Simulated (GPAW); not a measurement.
# Si/Al(100): dipole along the normal against field, fitted and tested on a withheld row

System: Si/Al(100), 4 Al and 1 Si in the cell. Cell as run: a = 2.864, b = 2.864, c = 21.429 Å, angles 90.0, 90.0, 90.0°, 5 atoms. From the study “Si/Al(100) in an electric field”.

Method: GPAW, PAW setups; slab in vacuum, relaxation; induced dipole against applied field (GPAW 26.7.0). Settings shared by all rows: cutoff 400 eV. The in-plane lattice was kept as typed, which isn't the functional's own and leaves some strain; spin-orbit coupling and temperature are left out.

Computed values, one withheld:

```csv
field (V/Å),dipole along the normal (e·Å)
-0.2,?
-0.1,-0.0666
-0.05,-0.0414
0,-0.0163
0.05,0.0089
0.1,0.0341
0.2,0.0845
0.3,0.1350
```

Q: Fit the rows given and predict the dipole along the normal at field = -0.2 V/Å.

**Law.** In a weak field the induced dipole is proportional to the field, so the points should lie on a straight line whose intercept is the permanent dipole. In symbols, p = c0 + c1 F, with dipole along the normal in e·Å.

**Fit.** Least squares on 7 rows: the means are 0.0714286 for F and 0.0197429 for the value; the sums about the means are Sxx = 0.119286 and Sxy = 0.0601136. So c1 = Sxy/Sxx = 0.503946 and c0 = 0.0197429 − c1 × 0.0714286 = -0.016253.

```csv
field (V/Å),computed,fit,computed − fit
-0.1,-0.0666,-0.06665,0.00005
-0.05,-0.0414,-0.04145,0.00005
0,-0.0163,-0.01625,-0.00005
0.05,0.0089,0.00894,-0.00004
0.1,0.0341,0.03414,-0.00004
0.2,0.0845,0.08454,-0.00004
0.3,0.1350,0.13493,0.00007
```

The slope, 0.504 e Å²/V, is the response of the cell; times 14.40 eV Å it is a polarisability volume α of 7.26 Å³. Over the cell's area of 8.201 Å², 4πα/A = 11.1 Å, which in a slab model is d (1 − 1/ε).

**Prediction.** At field = -0.2 V/Å the law predicts -0.11704 e·Å. The computed value is -0.1169 e·Å, 0.00014 above the prediction (0.1 % of it). The row lies beyond the fitted rows, so this is an extrapolation. The miss is 2.9 times the rms residual of the fit, 0.00005.

Wall times in the study that this comes from, which may hold more runs than are used here (GPAW, whole script, PBE, Al4Si, 5 atoms, k-mesh 11×11, cutoff 400 eV): 8 runs, 38 s to 1.7 min each, on 1 thread of Arm Neoverse N1, shared host.

[Logs are printed without paths, hosts, clocks, repeated set-up lines and the standing remarks that a program may print on its own settings, such as how far it seeks lower states.]

[Hosts, paths, dates, database ids (printed as entryN), source tags and the programs' standing remarks are cut or masked in the printed files.]
